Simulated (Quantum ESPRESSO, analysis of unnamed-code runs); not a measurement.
**Si (Fd-3m):Se_Si, the line between charges +1/0 (Quantum ESPRESSO)**

How strongly does a change of charge (+1/0) at Se_Si couple to the lattice of Si (Fd-3m)? Model: a cell of 64 host atoms with 1 Si taken out and 1 Se put in.

Method: Quantum ESPRESSO plane-wave DFT, PBE, GBRV 1.5 PBE potentials; two charge states of a defect supercell and the line between their minima, in Quantum ESPRESSO 7.5.

## 1. Starting point

The cell holds 64 atoms: 63 Si and 1 Se. Cell: a = 10.936 Å, b = 10.936 Å, c = 10.936 Å, α = 90.0°, β = 90.0°, γ = 90.0°. It derives from Si. Nearest the centre at fractional (0.500, 0.500, 0.500): Se57 at 0.03 Å, Si38 at 2.34 Å, Si61 at 2.38 Å, Si23 at 2.38 Å, Si16 at 2.39 Å, Si51 at 3.85 Å, Si27 at 3.86 Å, Si19 at 3.86 Å. The cell carries charge +1.

The host's cell was relaxed beforehand at this level; the supercell's shortest repeat is 10.9 Å, and it is sampled at the zone centre.

## 2. Relaxation at charge +1

Each charge is relaxed from slightly displaced atoms, without symmetry and at a held total moment; a net charge is offset by a uniform background.

Contents of pw.in:

```
&CONTROL
  calculation = 'relax'
  prefix = 'pwscf'
  outdir = './tmp'
  pseudo_dir = './pseudo'
  tprnfor = .true.
  disk_io = 'low'
  nstep = 90
  forc_conv_thr = 0.00047
  etot_conv_thr = 0.0001
/
&SYSTEM
  ibrav = 0
  nat = 64
  ntyp = 2
  ecutwfc = 45
  ecutrho = 360
  nbnd = 137
  occupations = 'smearing'
  smearing = 'fd'
  degauss = 0.00073499
  nspin = 2
  starting_magnetization(1) = 0.125
  starting_magnetization(2) = 0.0833
  tot_magnetization = 1
  tot_charge = 1
  nosym = .true.
/
&ELECTRONS
  conv_thr = 6d-08
  electron_maxstep = 100
  mixing_beta = 0.3
/
&IONS
  ion_dynamics = 'bfgs'
/
ATOMIC_SPECIES
Si    28.0850 si_pbe_v1.uspp.F.UPF
Se    78.9710 se_pbe_v1.uspp.F.UPF
CELL_PARAMETERS angstrom
  10.9364689377    0.0000000000    0.0000000000
   0.0000000000   10.9364689377    0.0000000000
   0.0000000000    0.0000000000   10.9364689377
ATOMIC_POSITIONS angstrom
Si    -0.0051319579   -0.0171586444   -0.0016081500
Si     0.0237027903    2.7413400879    2.7453565470
Si     2.7246673323   -0.0307634865    2.7264196897
Si     2.7304775007    2.7349062631   -0.0160031267
Si     1.3757837856    1.3672960249    1.3995176501
Si     1.3609314253    4.1071444309    4.1129280287
Si     4.1110043908    1.3834283916    4.1177000411
Si     4.1062269462    4.1200734695    1.3500767876
Si     0.0078818048    0.0182032727    5.4810433741
Si     0.0059111237    2.7413536112    8.2060669305
Si     2.7330362369   -0.0019261640    8.1950076498
Si     2.7365436847    2.7424027413    5.4723636596
Si     1.3481047433    1.3557472813    6.8421451469
Si     1.3599054529    4.1143437199    9.5812181520
Si     4.1163568691    1.3584213855    9.5711504997
Si     4.0817029456    4.1028882930    6.8525770342
Si    -0.0095191808    5.4856407728    0.0076556007
Si     0.0108407783    8.1951298349    2.7347994513
Si     2.7551341127    5.4700494178    2.7252137073
Si     2.7498044229    8.2197841980    0.0057410653
Si     1.3567815614    6.8286893893    1.3799567411
Si     1.3485569323    9.5632709338    4.1072925245
Si     4.0960320601    6.8423284417    4.0995661000
Si     4.0755926827    9.5651772966    1.3616335235
Si     0.0183460676    5.4734044918    5.4872121396
Si     0.0090948177    8.2199577088    8.2145714711
Si     2.7412844393    5.4634163913    8.1970468694
Si     2.7442528437    8.2156107583    5.4299515296
Si     1.3384599451    6.8412270006    6.8428279582
Si     1.3637392768    9.5793088115    9.5428698340
Si     4.0977107859    6.8170943647    9.5777601293
Si     4.1253181221    9.5796122538    6.8404374635
Si     5.4669375442    0.0033194415    0.0034649145
Si     5.4602125283    2.7550507424    2.7177045945
Si     8.1813250292   -0.0260140036    2.7283998818
Si     8.1822465312    2.7381921610    0.0100187872
Si     6.8275235063    1.3751218348    1.3613650461
Si     6.8229671536    4.1191125938    4.1134562027
Si     9.5719011952    1.3640723412    4.1213938480
Si     9.5834939007    4.1214443854    1.3669316261
Si     5.4752122867    0.0171343844    5.4528430259
Si     5.4705435223    2.7287379396    8.2205736841
Si     8.2129377142   -0.0076279447    8.2395959772
Si     8.2122036289    2.7271649683    5.4510165160
Si     6.8385188043    1.3472729307    6.8258996700
Si     6.8352043632    4.0969276901    9.5841571687
Si     9.5631873259    1.3641774675    9.5891151379
Si     9.5916824249    4.1202093190    6.8160077015
Si     5.4852020475    5.4703882344    0.0021988058
Si     5.4435524870    8.2241516695    2.7330629771
Si     8.1860345363    5.4763784830    2.7354292714
Si     8.1711693204    8.1812378944    0.0111493160
Si     6.8587752225    6.8273501986    1.3804747567
Si     6.8534559575    9.5751834802    4.1163215209
Si     9.5768730987    6.8269268247    4.0979258583
Si     9.5700619146    9.5681389200    1.3773699702
Se     5.4677355035    5.4945627729    5.4576934309
Si     5.5013617025    8.2016258925    8.2179817300
Si     8.2119869957    5.4519735937    8.1979410762
Si     8.2198210543    8.1851355252    5.4455158742
Si     6.8309460084    6.8430880678    6.8453080162
Si     6.8209122232    9.5776942060    9.5709593928
Si     9.5677907754    6.8492577221    9.5687389313
Si     9.5539494254    9.5519942959    6.8655434077
K_POINTS gamma
```

Started as:

```console
$ OMP_NUM_THREADS=1 mpirun -n 4 pw.x -in pw.in > pw.out
```

Log:

```text
[shortened: banners, details of potentials and solvers, and blank lines are left out]
     gamma-point specific algorithms are used
     bravais-lattice index     =            0
     lattice parameter (alat)  =      20.6669  a.u.
     unit-cell volume          =    8827.3017 (a.u.)^3
     number of atoms/cell      =           64
     number of atomic types    =            2
     number of electrons       =       257.00 (up: 129.00, down: 128.00)
     number of Kohn-Sham states=          137
     kinetic-energy cutoff     =      45.0000  Ry
     charge density cutoff     =     360.0000  Ry
     scf convergence threshold =      6.0E-08
     mixing beta               =       0.3000
     number of iterations used =            8  plain     mixing
     energy convergence thresh.=      1.0E-04
     force convergence thresh. =      4.7E-04
     Exchange-correlation= SLA  PW   PBE  PBE
                           (   1   4   3   4   0   0   0)
     nstep                     =           90
     crystal axes: (cart. coord. in units of alat)
               a(1) = (   1.000000   0.000000   0.000000 )
               a(2) = (   0.000000   1.000000   0.000000 )
               a(3) = (   0.000000   0.000000   1.000000 )
     PseudoPot. # 1 for Si read from file:
     si_pbe_v1.uspp.F.UPF
     Pseudo is Ultrasoft + core correction, Zval =  4.0
[...]
PseudoPot. # 2 for Se read from file:
     se_pbe_v1.uspp.F.UPF
     Pseudo is Ultrasoft + core correction, Zval =  6.0
[...]
atomic species   valence    mass     pseudopotential
     Si                4.00    28.08500     Si( 1.00)
     Se                6.00    78.97100     Se( 1.00)
     Starting magnetic structure
     atomic species   magnetization
     Si              0.125
     Se              0.083
     No symmetry found
     site n.     atom                  positions (alat units)
         1        Si     tau(   1) = (  -0.0004693  -0.0015689  -0.0001470  )
         2        Si     tau(   2) = (   0.0021673   0.2506604   0.2510277  )
         3        Si     tau(   3) = (   0.2491359  -0.0028129   0.2492962  )
         4        Si     tau(   4) = (   0.2496672   0.2500721  -0.0014633  )
[...]
number of k points=     1  Fermi-Dirac smearing, width (Ry)=  0.0007
                       cart. coord. in units 2pi/alat
        k(    1) = (   0.0000000   0.0000000   0.0000000), wk =   1.0000000
     Dense  grid:   509179 G-vectors     FFT dimensions: ( 125, 125, 125)
     Smooth grid:   180047 G-vectors     FFT dimensions: (  90,  90,  90)
     Generating pointlists ...
     new r_m :   0.0877 (alat units)  1.8125 (a.u.) for type    1
     new r_m :   0.0887 (alat units)  1.8340 (a.u.) for type    2
     starting charge     257.9576, renormalised to     257.0000
     Self-consistent Calculation
     iteration #  1     ecut=    45.00 Ry     beta= 0.30
     total energy              =    -647.95482231 Ry
     estimated scf accuracy    <       2.31457194 Ry
     total magnetization       =     1.00 Bohr mag/cell
     absolute magnetization    =     1.35 Bohr mag/cell
     iteration #  2     ecut=    45.00 Ry     beta= 0.30
     total energy              =    -648.01025009 Ry
     estimated scf accuracy    <       0.90616891 Ry
     total magnetization       =     1.00 Bohr mag/cell
[...]
[... 106 further cycles ...]
[...]
iteration #  6     ecut=    45.00 Ry     beta= 0.30
     total energy              =    -648.13574831 Ry
     estimated scf accuracy    <          1.1E-09 Ry
     total magnetization       =     1.00 Bohr mag/cell
     absolute magnetization    =     1.21 Bohr mag/cell
     iteration #  7     ecut=    45.00 Ry     beta= 0.30
     Magnetic moment per site  (integrated on atomic sphere of radius R)
     atom   1 (R=0.088)  charge=  1.7508  magn=  0.0002
     atom   2 (R=0.088)  charge=  1.7541  magn= -0.0003
     atom   3 (R=0.088)  charge=  1.7541  magn= -0.0003
     atom   4 (R=0.088)  charge=  1.7543  magn= -0.0003
[...]
End of self-consistent calculation
 ------ SPIN UP ------------
          k = 0.0000 0.0000 0.0000 ( 22513 PWs)   bands (ev):
    -8.3152  -5.6855  -4.7661  -4.7659  -4.7652  -4.6879  -4.6875  -4.4251
    -3.8829  -3.8824  -3.8820  -3.7723  -3.7715  -3.7710  -3.7666  -3.7665
    -3.7660  -3.7168  -3.7159  -3.4938  -3.4936  -3.4931  -3.4799  -2.7021
    -1.8013  -1.8009  -1.8002  -1.7291  -1.7288  -1.5687  -1.5682  -1.5680
[...]
7.0830
 ------ SPIN DOWN ----------
          k = 0.0000 0.0000 0.0000 ( 22513 PWs)   bands (ev):
    -8.2764  -5.6738  -4.7414  -4.7413  -4.7409  -4.6800  -4.6795  -4.4182
    -3.8471  -3.8468  -3.8467  -3.7643  -3.7635  -3.7630  -3.7574  -3.7573
    -3.7568  -3.7081  -3.7071  -3.4857  -3.4855  -3.4850  -3.4697  -2.6538
    -1.7633  -1.7627  -1.7618  -1.7225  -1.7222  -1.5630  -1.5626  -1.5621
[...]
7.1396
     the spin up/dw Fermi energies are     6.2612    6.1080 ev
!    total energy              =    -648.13574831 Ry
     estimated scf accuracy    <          2.3E-10 Ry
     smearing contrib. (-TS)   =      -0.00000071 Ry
     internal energy E=F+TS    =    -648.13574761 Ry
     The total energy is F=E-TS. E is the sum of the following terms:
     one-electron contribution =     157.04430170 Ry
     hartree contribution      =      38.59555470 Ry
     xc contribution           =    -300.21837427 Ry
     ewald contribution        =    -543.55722975 Ry
     total magnetization       =     1.00 Bohr mag/cell
     absolute magnetization    =     1.21 Bohr mag/cell
     convergence has been achieved in   7 iterations
     Forces acting on atoms (cartesian axes, Ry/au):
     atom    1 type  1   force =    -0.00013555    0.00002785   -0.00012061
     atom    2 type  1   force =    -0.00004477    0.00007237    0.00023215
     atom    3 type  1   force =     0.00011259   -0.00034194    0.00002454
     atom    4 type  1   force =     0.00016012    0.00023795    0.00003897
[...]
Total force =     0.002565     Total SCF correction =     0.000018
     Energy error            =      1.4E-05 Ry
     Gradient error          =      5.0E-04 Ry/Bohr
     number of scf cycles    =  14
     number of bfgs steps    =  13
     energy             old  =    -648.1357342074 Ry
     energy             new  =    -648.1357483133 Ry
     CASE: energy            _new < energy            _old
     new trust radius        =       0.0027946254 bohr
     new conv_thr            =       0.0000000006 Ry
ATOMIC_POSITIONS (angstrom)
Si               0.0025088359        0.0016953036        0.0033208313
Si              -0.0006748832        2.7345626172        2.7355937423
Si               2.7301679755       -0.0002782788        2.7367300192
Si               2.7305087667        2.7336114036       -0.0015856897
[...]
Generating pointlists ...
     Self-consistent Calculation
     iteration #  1     ecut=    45.00 Ry     beta= 0.30
     total energy              =    -648.13575899 Ry
     estimated scf accuracy    <       0.00000301 Ry
     total magnetization       =     1.00 Bohr mag/cell
     absolute magnetization    =     1.21 Bohr mag/cell
     iteration #  2     ecut=    45.00 Ry     beta= 0.30
     total energy              =    -648.13575907 Ry
     estimated scf accuracy    <       0.00000111 Ry
     total magnetization       =     1.00 Bohr mag/cell
[...]
iteration #  5     ecut=    45.00 Ry     beta= 0.30
     total energy              =    -648.13575917 Ry
     estimated scf accuracy    <          2.7E-09 Ry
     total magnetization       =     1.00 Bohr mag/cell
     absolute magnetization    =     1.21 Bohr mag/cell
     iteration #  6     ecut=    45.00 Ry     beta= 0.30
     Magnetic moment per site  (integrated on atomic sphere of radius R)
     atom   1 (R=0.088)  charge=  1.7513  magn=  0.0002
     atom   2 (R=0.088)  charge=  1.7541  magn= -0.0003
     atom   3 (R=0.088)  charge=  1.7540  magn= -0.0003
     atom   4 (R=0.088)  charge=  1.7542  magn= -0.0003
[...]
End of self-consistent calculation
 ------ SPIN UP ------------
          k = 0.0000 0.0000 0.0000 ( 22513 PWs)   bands (ev):
    -8.3162  -5.6854  -4.7661  -4.7659  -4.7652  -4.6876  -4.6871  -4.4261
    -3.8832  -3.8828  -3.8825  -3.7718  -3.7712  -3.7709  -3.7664  -3.7661
    -3.7660  -3.7164  -3.7155  -3.4936  -3.4934  -3.4931  -3.4805  -2.7025
    -1.8014  -1.8008  -1.8004  -1.7291  -1.7289  -1.5685  -1.5683  -1.5681
[...]
7.0833
 ------ SPIN DOWN ----------
          k = 0.0000 0.0000 0.0000 ( 22513 PWs)   bands (ev):
    -8.2774  -5.6737  -4.7414  -4.7413  -4.7409  -4.6796  -4.6791  -4.4192
    -3.8474  -3.8472  -3.8471  -3.7638  -3.7632  -3.7629  -3.7572  -3.7569
    -3.7569  -3.7076  -3.7067  -3.4855  -3.4853  -3.4850  -3.4704  -2.6542
    -1.7633  -1.7626  -1.7620  -1.7225  -1.7223  -1.5628  -1.5625  -1.5623
[...]
7.1399
     the spin up/dw Fermi energies are     6.2614    6.1080 ev
!    total energy              =    -648.13575917 Ry
     estimated scf accuracy    <          5.9E-10 Ry
     smearing contrib. (-TS)   =      -0.00000071 Ry
     internal energy E=F+TS    =    -648.13575846 Ry
     The total energy is F=E-TS. E is the sum of the following terms:
     one-electron contribution =     157.04296838 Ry
     hartree contribution      =      38.59618255 Ry
     xc contribution           =    -300.21848454 Ry
     ewald contribution        =    -543.55642484 Ry
     total magnetization       =     1.00 Bohr mag/cell
     absolute magnetization    =     1.21 Bohr mag/cell
     convergence has been achieved in   6 iterations
     Forces acting on atoms (cartesian axes, Ry/au):
     atom    1 type  1   force =    -0.00001737    0.00008446   -0.00005081
     atom    2 type  1   force =    -0.00030083    0.00008069    0.00028038
     atom    3 type  1   force =     0.00024611   -0.00031121    0.00024583
     atom    4 type  1   force =     0.00025390    0.00021224   -0.00000838
[...]
Total force =     0.002334     Total SCF correction =     0.000015
     Energy error            =      1.1E-05 Ry
     Gradient error          =      4.4E-04 Ry/Bohr
     bfgs converged in  15 scf cycles and  14 bfgs steps
     (criteria: energy <  1.0E-04 Ry, force <  4.7E-04 Ry/Bohr)
     End of BFGS Geometry Optimization
     Final energy             =    -648.1357591681 Ry
Begin final coordinates
ATOMIC_POSITIONS (angstrom)
Si               0.0025088359        0.0016953036        0.0033208313
Si              -0.0006748832        2.7345626172        2.7355937423
Si               2.7301679755       -0.0002782788        2.7367300192
Si               2.7305087667        2.7336114036       -0.0015856897
[...]
End final coordinates
   JOB DONE.
```

Elapsed: 24 min, on 4 MPI ranks of Arm Neoverse V1, shared host; peak memory 3.8 GiB.

Step by step:

| step | energy less that of the first step (eV) |
| --- | --- |
| 0 | 0.0000 |
| 1 | -0.4522 |
| 2 | -0.7447 |
| 3 | -0.8990 |
| 4 | -0.9256 |
| 5 | -0.9509 |
| 6 | -0.9589 |
| 7 | -0.9620 |
| 8 | -0.9640 |
| 9 | -0.9647 |
| 10 | -0.9651 |
| 11 | -0.9654 |
| 12 | -0.9656 |
| 13 | -0.9658 |
| 14 | -0.9660 |

The atoms that moved most (Å):

| atom | dx | dy | dz | length |
| --- | --- | --- | --- | --- |
| Si38 | 0.121 | -0.127 | -0.118 | 0.212 |
| Si61 | 0.119 | 0.105 | 0.106 | 0.191 |
| Si23 | -0.109 | 0.109 | -0.112 | 0.190 |
| Si16 | -0.092 | -0.113 | 0.099 | 0.177 |
| Si28 | -0.029 | 0.008 | 0.059 | 0.067 |
| Si58 | -0.050 | 0.022 | 0.005 | 0.055 |
| Si50 | 0.045 | 0.000 | -0.016 | 0.048 |
| Si27 | -0.025 | 0.026 | 0.029 | 0.046 |

Levels next to the filling edge at the end (bands from 1, the run's own zero):

| spin | band | energy (eV) | filled by count |
| --- | --- | --- | --- |
| up | 125 | 4.894 | yes |
| up | 126 | 5.987 | yes |
| up | 127 | 5.989 | yes |
| up | 128 | 5.989 | yes |
| up | 129 | 6.024 | yes |
| up | 130 | 6.764 | no |
| up | 131 | 6.764 | no |
| up | 132 | 6.765 | no |
| up | 133 | 6.859 | no |
| up | 134 | 6.859 | no |
| down | 124 | 4.902 | yes |
| down | 125 | 4.902 | yes |
| down | 126 | 5.995 | yes |
| down | 127 | 5.997 | yes |
| down | 128 | 5.997 | yes |
| down | 129 | 6.209 | no |
| down | 130 | 6.787 | no |
| down | 131 | 6.787 | no |
| down | 132 | 6.788 | no |
| down | 133 | 6.878 | no |

First to last step the energy falls by 0.966 eV; the largest move, 0.21 Å, is that of Si38.

[end of part 1 of 2]

[Logs are printed without paths, hosts, clocks, repeated set-up lines and the standing remarks that a program may print on its own settings, such as how far it seeks lower states.]

[Hosts, paths, dates, database ids (printed as entryN), source tags and the programs' standing remarks are cut or masked in the printed files.]
